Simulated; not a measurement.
**Relaxing CaS/ZrS superlattice along [001] (32 atoms)**

How does CaS/ZrS superlattice along [001] (32 atoms) relax, and what do bonds and levels look like afterwards?

Method: Kohn-Sham DFT, PBE, PAW (set soft_2), plane waves.

## 1. Set-up

The cell holds 32 atoms: 8 Ca, 16 S and 8 Zr. Cell: a = 3.712 Å, b = 3.712 Å, c = 45.095 Å, α = 90.0°, β = 90.0°, γ = 90.0°. It derives from CaS and ZrS. Rock-salt lattice with in-plane constant 5.25 Å; 4 periods of CaS and 4 of ZrS along [001], 1 x 1 in-plane cells; the two parts stretched along z by 1.1474 and 1.0; not relaxed, displaced by a Gaussian of 0.02 Å. Regions: CaS, 16 atoms (8 Ca and 8 S); ZrS, 16 atoms (8 Zr and 8 S).

Before any run, some limits are plain. The cell is under 6 Å thick along two periodic directions, so every atom has periodic images of itself close by, which move with it. The host structure and its lattice constant were typed by rule, without a check against the phase diagram.

## 2. Cell and atoms relaxed

The cell is relaxed with the atoms, since the starting lattice needn't suit this functional.

input.yaml reads:

```yaml
crystal:
  lattice:
    - [3.71231, 0.0, 0.0]
    - [0.0, 3.71231, 0.0]
    - [0.0, 0.0, 45.0954]
  atoms:
    - { symbol: Ca, position: [0.99893, 0.9979, 0.99933] }
    - { symbol: S, position: [0.49917, 0.50358, 0.99968] }
    - { symbol: Ca, position: [0.50654, 0.50453, 0.06662] }
    - { symbol: S, position: [0.00563, 0.00875, 0.0675] }
    [... 22 atom lines left out ...]
    - { symbol: Zr, position: [0.49858, 0.4992, 0.82536] }
    - { symbol: S, position: [0.9893, 0.99803, 0.82561] }
    - { symbol: Zr, position: [0.00037, 0.01201, 0.88323] }
    - { symbol: S, position: [0.51007, 0.49686, 0.88395] }
    - { symbol: Zr, position: [0.50468, 0.49492, 0.94204] }
    - { symbol: S, position: [0.00273, 0.00117, 0.94129] }
kpoints:
  mp_grid: { grid: [4, 4, 1] }
hamiltonian:
  xc: pbe
scf:
  occupations: { method: fermi_dirac, width: 0.025 }
output:
  forces: true
relax:
  f_tol: 0.03
  max_steps: 50
  cell: {}
```

Started as:

```bash
$ dft run input.yaml --threads 4 --pin off --max-ram 8192MiB --backend cpu --events-out ev --progress --plain --runs-dir out
```

The job ended after 4.9 min (4 threads of Intel Xeon 6975P-C (Granite Rapids), shared host; peak memory 2.5 GiB).

Relaxation path:

| step | energy less that of the first step (eV) | largest force component (eV/Å) | pressure (GPa) | volume (Å³) |
| --- | --- | --- | --- | --- |
| 1 | 0.0000 | 0.8697 | 5.38 | 621.47 |
| 2 | -1.3742 | 0.4392 | -1.13 | 658.68 |
| 3 | -1.7523 | 0.3990 | -0.21 | 650.63 |
| 4 | -1.9883 | 0.5738 | 0.81 | 642.38 |
| 5 | -2.0378 | 0.4108 | 1.61 | 637.03 |
| 6 | -2.1253 | 0.5646 | -0.05 | 647.31 |
| 7 | -2.2327 | 0.2828 | -0.15 | 650.43 |
| 8 | -2.3994 | 0.0970 | -0.15 | 650.11 |
| 9 | -2.4421 | 0.1727 | 0.43 | 647.36 |
| 10 | -2.5062 | 0.0818 | -0.07 | 651.72 |
| 11 | -2.5158 | 0.0555 | 0.10 | 650.28 |
| 12 | -2.5049 | 0.1425 | 0.12 | 650.77 |
| 13 | -2.5184 | 0.0129 | -0.02 | 651.56 |
| 14 | -2.5223 | 0.0130 | -0.01 | 651.56 |

Relaxation step 12 was tried and not accepted.

| cell as run | before | after | change |
| --- | --- | --- | --- |
| a (Å) | 3.712 | 3.798 | +2.3 % |
| b (Å) | 3.712 | 3.912 | +5.4 % |
| c (Å) | 45.095 | 43.871 | -2.7 % |
| α (°) | 90.00 | 91.63 | +1.8 % |
| β (°) | 90.00 | 89.98 | -0.0 % |
| γ (°) | 90.00 | 89.97 | -0.0 % |
| volume (Å³/atom) | 19.42 | 20.36 | +4.8 % |

The atoms that moved most (Å, as changes of fractional coordinates times the final cell):

| atom | dx | dy | dz | length |
| --- | --- | --- | --- | --- |
| Zr19 | 0.025 | -0.287 | -0.321 | 0.431 |
| Zr27 | 0.002 | -0.350 | -0.236 | 0.422 |
| S18 | 0.017 | 0.328 | -0.246 | 0.410 |
| Zr31 | -0.025 | -0.380 | -0.144 | 0.407 |
| Zr23 | 0.011 | -0.280 | -0.287 | 0.401 |
| Zr17 | 0.020 | 0.394 | -0.051 | 0.397 |
| Ca1 | -0.004 | -0.269 | 0.246 | 0.365 |
| S32 | -0.017 | -0.348 | 0.069 | 0.355 |

The relaxed structure:

```cif
data_structure
_symmetry_space_group_name_H-M 'P 1'
_symmetry_Int_Tables_number 1
_cell_length_a 3.7978
_cell_length_b 3.9122
_cell_length_c 43.8710
_cell_angle_alpha 91.631
_cell_angle_beta 89.979
_cell_angle_gamma 89.974
_cell_volume 651.56
loop_
_atom_site_label
_atom_site_type_symbol
_atom_site_fract_x
_atom_site_fract_y
_atom_site_fract_z
_atom_site_occupancy
Ca1 Ca 0.99776 0.92999 0.00485 1
S2 S 0.49773 0.42880 0.00266 1
Ca3 Ca 0.49741 0.44966 0.07018 1
S4 S 0.99742 0.94971 0.07021 1
Ca5 Ca 0.99779 0.96994 0.13662 1
S6 S 0.49779 0.46980 0.13623 1
Ca7 Ca 0.49860 0.48964 0.20271 1
S8 S 0.99860 0.98962 0.20267 1
Ca9 Ca 0.99962 0.00930 0.26895 1
S10 S 0.49962 0.50931 0.26898 1
Ca11 Ca 0.50068 0.52898 0.33505 1
S12 S 0.00068 0.02911 0.33543 1
Ca13 Ca 0.00146 0.04907 0.40149 1
S14 S 0.50145 0.54901 0.40146 1
Ca15 Ca 0.50186 0.56812 0.46683 1
S16 S 0.00191 0.06923 0.46902 1
Zr17 Zr 0.00211 0.10019 0.53302 1
S18 S 0.50196 0.58498 0.52892 1
Zr19 Zr 0.50036 0.42298 0.58468 1
S20 S 0.00081 0.95493 0.59158 1
Zr21 Zr 0.00179 0.08824 0.65176 1
S22 S 0.50171 0.56112 0.64438 1
Zr23 Zr 0.50079 0.41881 0.70190 1
S24 S 0.00070 0.94539 0.70956 1
Zr25 Zr 0.00021 0.07807 0.76974 1
S26 S 0.50043 0.55157 0.76207 1
Zr27 Zr 0.49915 0.40883 0.81988 1
S28 S 0.99914 0.93579 0.82726 1
Zr29 Zr 0.00020 0.07398 0.88697 1
S30 S 0.49986 0.54207 0.88007 1
Zr31 Zr 0.49813 0.39733 0.93864 1
S32 S 0.99820 0.91254 0.94275 1
```

The relaxation changed the energy by -78.8 meV/atom, and atoms moved by 0.29 Å r.m.s., 0.43 Å at most.

## 3. Distances and neighbours after relaxation

Density 3.98 g/cm³, 20.36 Å³ an atom.

Pair distribution functions g(r), in bins of 0.2 Å:

| r (Å) | total | S-S | S-Ca | S-Zr | Ca-Ca | Ca-Zr | Zr-Zr |
| --- | --- | --- | --- | --- | --- | --- | --- |
| 2.50 | 0.31 | 0.00 | 0.00 | 1.25 | 0.00 | 0.00 | 0.00 |
| 2.70 | 4.43 | 0.00 | 9.25 | 8.45 | 0.00 | 0.00 | 0.00 |
| 2.90 | 1.72 | 0.00 | 3.35 | 3.56 | 0.00 | 0.00 | 0.00 |
| 3.10 | 0.40 | 0.00 | 0.00 | 0.00 | 0.00 | 0.00 | 6.45 |
| 3.30 | 0.18 | 0.71 | 0.00 | 0.00 | 0.00 | 0.00 | 0.00 |
| 3.50 | 0.09 | 0.35 | 0.00 | 0.00 | 0.00 | 0.00 | 0.00 |
| 3.70 | 2.08 | 5.46 | 0.00 | 0.00 | 4.55 | 0.00 | 6.80 |
| 3.90 | 2.91 | 4.67 | 0.00 | 0.00 | 18.60 | 1.02 | 7.36 |
| 4.10 | 0.80 | 1.23 | 0.00 | 0.96 | 0.00 | 1.00 | 2.00 |
| 4.30 | 0.49 | 0.68 | 0.00 | 0.64 | 0.00 | 0.00 | 2.60 |
| 4.50 | 0.12 | 0.00 | 0.00 | 0.48 | 0.00 | 0.00 | 0.00 |
| 4.70 | 1.39 | 0.00 | 2.86 | 2.71 | 0.00 | 0.00 | 0.00 |
| 4.90 | 0.72 | 0.00 | 2.73 | 0.17 | 0.00 | 0.00 | 0.00 |
| 5.10 | 0.35 | 0.46 | 0.00 | 0.62 | 0.00 | 0.00 | 1.22 |
| 5.30 | 0.19 | 0.00 | 0.00 | 0.45 | 0.00 | 0.30 | 0.59 |
| 5.50 | 1.48 | 2.43 | 0.00 | 1.33 | 4.33 | 0.00 | 4.33 |
| 5.70 | 0.62 | 0.00 | 0.00 | 2.25 | 0.49 | 0.24 | 0.00 |
| 5.90 | 0.43 | 0.36 | 0.23 | 0.45 | 0.95 | 0.00 | 1.84 |
| 6.10 | 2.70 | 0.00 | 6.53 | 4.16 | 0.00 | 0.22 | 0.00 |
| 6.30 | 1.51 | 1.62 | 1.39 | 1.82 | 0.00 | 0.00 | 4.86 |
| 6.50 | 1.35 | 1.71 | 1.96 | 0.78 | 0.00 | 0.39 | 3.07 |
| 6.70 | 1.13 | 1.99 | 0.00 | 0.00 | 5.80 | 1.08 | 2.19 |
| 6.90 | 1.31 | 2.58 | 0.00 | 0.00 | 7.20 | 1.18 | 1.03 |
| 7.10 | 0.22 | 0.49 | 0.00 | 0.00 | 0.98 | 0.31 | 0.00 |
| 7.30 | 0.29 | 0.61 | 0.00 | 0.00 | 0.00 | 0.00 | 2.14 |
| 7.50 | 0.59 | 1.00 | 0.00 | 0.22 | 1.13 | 0.00 | 3.46 |
| 7.70 | 0.59 | 0.31 | 0.07 | 1.51 | 0.00 | 0.00 | 1.94 |
| 7.90 | 1.07 | 1.62 | 0.13 | 0.59 | 4.13 | 0.77 | 2.08 |

Bonds by pair of elements; cutoffs follow the first minimum of g(r), held within bounds set by covalent radii, and pairs that aren't listed don't count as bonded:

| pair A-B | cutoff (Å) | bonds | mean length (Å) | spread (Å) | shortest (Å) | B about A | A about B |
| --- | --- | --- | --- | --- | --- | --- | --- |
| S-Ca | 3.33 | 48 | 2.78 | 0.084 | 2.72 | 3 | 6 |
| S-Zr | 3.23 | 48 | 2.71 | 0.08 | 2.54 | 3 | 6 |

How many atoms have how many bonded neighbours:

| element | mean | 6 |
| --- | --- | --- |
| Ca | 6 | 8 |
| S | 6 | 16 |
| Zr | 6 | 8 |

Bond angles, per cent of each kind in bins of 5°:

| angle (°) | S-Ca-S | S-Zr-S | Ca-S-Ca | Zr-S-Zr | Ca-S-Zr |
| --- | --- | --- | --- | --- | --- |
| 70–75 | 0.0 | 0.0 | 0.0 | 12.7 | 0.0 |
| 75–80 | 0.0 | 10.0 | 0.0 | 1.8 | 0.0 |
| 80–85 | 0.0 | 11.7 | 0.0 | 5.5 | 0.0 |
| 85–90 | 41.7 | 23.3 | 41.8 | 10.9 | 0.0 |
| 90–95 | 38.3 | 21.7 | 38.2 | 34.5 | 80.0 |
| 95–100 | 0.0 | 0.0 | 0.0 | 3.6 | 0.0 |
| 100–105 | 0.0 | 3.3 | 0.0 | 10.9 | 0.0 |
| 105–110 | 0.0 | 10.0 | 0.0 | 0.0 | 0.0 |
| 110–115 | 0.0 | 0.0 | 0.0 | 0.0 | 0.0 |
| 115–120 | 0.0 | 0.0 | 0.0 | 0.0 | 0.0 |
| 120–125 | 0.0 | 0.0 | 0.0 | 0.0 | 0.0 |
| 125–130 | 0.0 | 0.0 | 0.0 | 0.0 | 0.0 |
| 130–135 | 0.0 | 0.0 | 0.0 | 0.0 | 0.0 |
| 135–140 | 0.0 | 0.0 | 0.0 | 0.0 | 0.0 |
| 140–145 | 0.0 | 0.0 | 0.0 | 0.0 | 0.0 |
| 145–150 | 0.0 | 0.0 | 0.0 | 0.0 | 0.0 |
| 150–155 | 0.0 | 1.7 | 0.0 | 0.0 | 0.0 |
| 155–160 | 0.0 | 3.3 | 0.0 | 5.5 | 0.0 |
| 160–165 | 0.0 | 0.0 | 0.0 | 0.0 | 10.0 |
| 165–170 | 0.0 | 11.7 | 0.0 | 10.9 | 0.0 |
| 170–175 | 0.0 | 3.3 | 0.0 | 3.6 | 0.0 |
| 175–180 | 20.0 | 0.0 | 20.0 | 0.0 | 10.0 |

Bond angles (no mean is given where the spread exceeds 20°):

| angle | count | mean (°) | spread (°) |
| --- | --- | --- | --- |
| S-Ca-S | 120 | - | - |
| S-Zr-S | 120 | - | - |
| Ca-S-Ca | 110 | - | - |
| Zr-S-Zr | 110 | - | - |
| Ca-S-Zr | 20 | - | - |

By these cutoffs all Ca atoms have 6, all S atoms have 6 and all Zr atoms have 6 bonded neighbours.

## 4. Single point at the relaxed geometry

One more single point at the end of the walk gives the fuller output and checks the residual forces.

input.yaml reads:

```yaml
crystal:
  lattice:
    - [3.79778, 0.00087, 0.00069]
    - [0.00087, 3.91186, -0.05345]
    - [0.00836, -0.64923, 43.86624]
  atoms:
    - { symbol: Ca, position: [0.99776, 0.92999, 0.00485] }
    - { symbol: S, position: [0.49773, 0.4288, 0.00266] }
    - { symbol: Ca, position: [0.49741, 0.44966, 0.07018] }
    - { symbol: S, position: [0.99742, 0.94971, 0.07021] }
    [... 22 atom lines left out ...]
    - { symbol: Zr, position: [0.49915, 0.40883, 0.81988] }
    - { symbol: S, position: [0.99914, 0.93579, 0.82726] }
    - { symbol: Zr, position: [0.0002, 0.07398, 0.88697] }
    - { symbol: S, position: [0.49986, 0.54207, 0.88007] }
    - { symbol: Zr, position: [0.49813, 0.39733, 0.93864] }
    - { symbol: S, position: [0.9982, 0.91254, 0.94275] }
kpoints:
  mp_grid: { grid: [4, 4, 1] }
hamiltonian:
  xc: pbe
scf:
  occupations: { method: fermi_dirac, width: 0.025 }
output:
  forces: true
  stress: true
  populations: true
  dos:
    method: { smearing: { sigma: 0.1 } }
    de: 0.1
    projected:
      site_lists:
        Ca: [Ca]
        S: [S]
        Zr: [Zr]
        CaS: [0, 1, 2, 3, 4, 5, 6, 7, 8, 9, 10, 11, 12, 13, 14, 15]
        ZrS: [16, 17, 18, 19, 20, 21, 22, 23, 24, 25, 26, 27, 28, 29, 30, 31]
  eigenvalues: true
  write_density: true
  write_potential: true
  volumetric_format: npy
  elf: true
```

Elapsed: 50 s, on 4 threads; peak memory 2.6 GiB.

Read from the output:

```
free energy                             : -62494.8258 eV
free energy per atom                    : -1952.9633 eV/atom
SCF cycles                              : 22
pressure                                : -0.01329 GPa
r.m.s. force component                  : 0.00402 eV/Å
longest force                           : 0.01554 eV/Å
Fermi energy                            : 11.03 eV
levels partly filled by over 2 per cent : 10
spilling of the projection              : 0.01238
```

By region:

| region | atoms | mean length of the force (eV/Å) |
| --- | --- | --- |
| CaS | 16 | 0.002 |
| ZrS | 16 | 0.009 |

States in the cell by windows of 1 eV, zero at the Fermi level; the larger projections on atomic orbitals stand beside the total:

| from (eV) | to (eV) | total | ZrS | S p | Zr d | CaS | S s |
| --- | --- | --- | --- | --- | --- | --- | --- |
| -14 | -13 | 12.2 | 2.5 | 0.0 | 0.3 | 9.6 | 10.3 |
| -13 | -12 | 6.1 | 0.0 | 0.0 | 0.0 | 6.1 | 5.8 |
| -12 | -8 | 0.0 | 0.0 | 0.0 | 0.0 | 0.0 | 0.0 |
| -8 | -7 | 0.7 | 0.7 | 0.5 | 0.2 | 0.0 | 0.0 |
| -7 | -6 | 11.2 | 11.0 | 7.6 | 2.1 | 0.2 | 0.1 |
| -6 | -5 | 18.6 | 15.3 | 13.7 | 3.5 | 3.2 | 0.2 |
| -5 | -4 | 30.9 | 17.0 | 24.5 | 3.8 | 13.3 | 0.3 |
| -4 | -3 | 30.2 | 4.2 | 27.5 | 0.7 | 24.6 | 0.1 |
| -3 | -2 | 5.1 | 0.8 | 4.2 | 0.7 | 4.1 | 0.0 |
| -2 | -1 | 5.9 | 5.5 | 0.5 | 4.9 | 0.1 | 0.0 |
| -1 | 0 | 9.5 | 8.8 | 0.8 | 7.9 | 0.1 | 0.1 |
| 0 | 1 | 12.2 | 10.0 | 0.8 | 8.9 | 0.1 | 0.2 |
| 1 | 2 | 27.5 | 19.2 | 1.5 | 16.5 | 0.5 | 0.6 |

Between -26 and -14 eV lie 62 more states.

The stored curve holds about 192 of the 272 electrons; the rest, give or take the few that broadening carries across the Fermi level, lie in deeper levels below its range.

The levels nearest the highest filled one (over half full), pooled over k-points and spins:

| level less the highest filled one (eV) | occupation |
| --- | --- |
| -0.171 | 2.00 |
| -0.127 | 1.99 |
| -0.0952 | 1.97 |
| -0.0904 | 1.97 |
| -0.083 | 1.96 |
| 0 | 1.24 |
| 0.0191 | 0.858 |
| 0.0193 | 0.855 |
| 0.0231 | 0.782 |
| 0.024 | 0.764 |
| 0.059 | 0.265 |
| 0.0766 | 0.14 |

Planar average of the electrostatic potential energy along the normal, with the Fermi level as zero, after a running mean with a triangular window 4 Å wide at its base:

| height (Å) | potential energy (eV) |
| --- | --- |
| 0.0 | -6.55 |
| 1.3 | -4.77 |
| 2.5 | -5.80 |
| 3.8 | -5.45 |
| 5.0 | -4.84 |
| 6.3 | -6.27 |
| 7.5 | -4.48 |
| 8.8 | -6.47 |
| 9.9 | -4.76 |
| 11.3 | -5.79 |
| 12.4 | -5.59 |
| 13.7 | -4.92 |
| 15.1 | -6.18 |
| 16.2 | -4.52 |
| 17.5 | -6.60 |
| 18.7 | -4.83 |
| 20.0 | -5.99 |
| 21.2 | -5.92 |
| 22.5 | -6.97 |
| 23.7 | -9.00 |
| 25.0 | -8.71 |
| 26.2 | -8.21 |
| 27.5 | -7.19 |
| 28.7 | -8.94 |
| 30.0 | -8.69 |
| 31.3 | -8.25 |
| 32.5 | -6.92 |
| 33.8 | -8.90 |
| 34.9 | -8.64 |
| 36.3 | -8.62 |
| 37.4 | -6.95 |
| 38.7 | -8.75 |
| 39.9 | -8.60 |
| 41.2 | -8.87 |
| 42.4 | -6.10 |
| 43.7 | -6.42 |

Within 0.4 eV of the Fermi level the largest share is Zr d (89 % of the projected weight).

## 5. What came out

* energy change in the relaxation: -78.82 meV/atom
* r.m.s. displacement: 0.288 Å
* largest displacement: 0.431 Å
* free energy per atom: -1952.9633 eV/atom
* density: 3.984 g/cm³
* pressure: -0.01329 GPa
* r.m.s. force component: 0.00402 eV/Å
* wall time of the 2 DFT runs: 5.8 min

Relaxation lowers the energy by 78.8 meV/atom and moves atoms by 0.29 Å r.m.s. Displacements are taken in the final cell, so they leave out its strain. By the final cutoffs no bond was broken or made. The cell grew by 4.8 % in volume. First to last step the energy falls by 2.522 eV; the largest move, 0.43 Å, is that of Zr19. By these cutoffs all Ca atoms have 6, all S atoms have 6 and all Zr atoms have 6 bonded neighbours. 10 levels are partly filled, by over 2 % (on the run's k-points): no clear gap opens at this level. Levels of broken or missing bonds inside a gap of the host would look the same.

[Logs are printed without paths, hosts, clocks, repeated set-up lines and the standing remarks that a program may print on its own settings, such as how far it seeks lower states.]

[Hosts, paths, dates, database ids (printed as entryN), source tags and the programs' standing remarks are cut or masked in the printed files.]
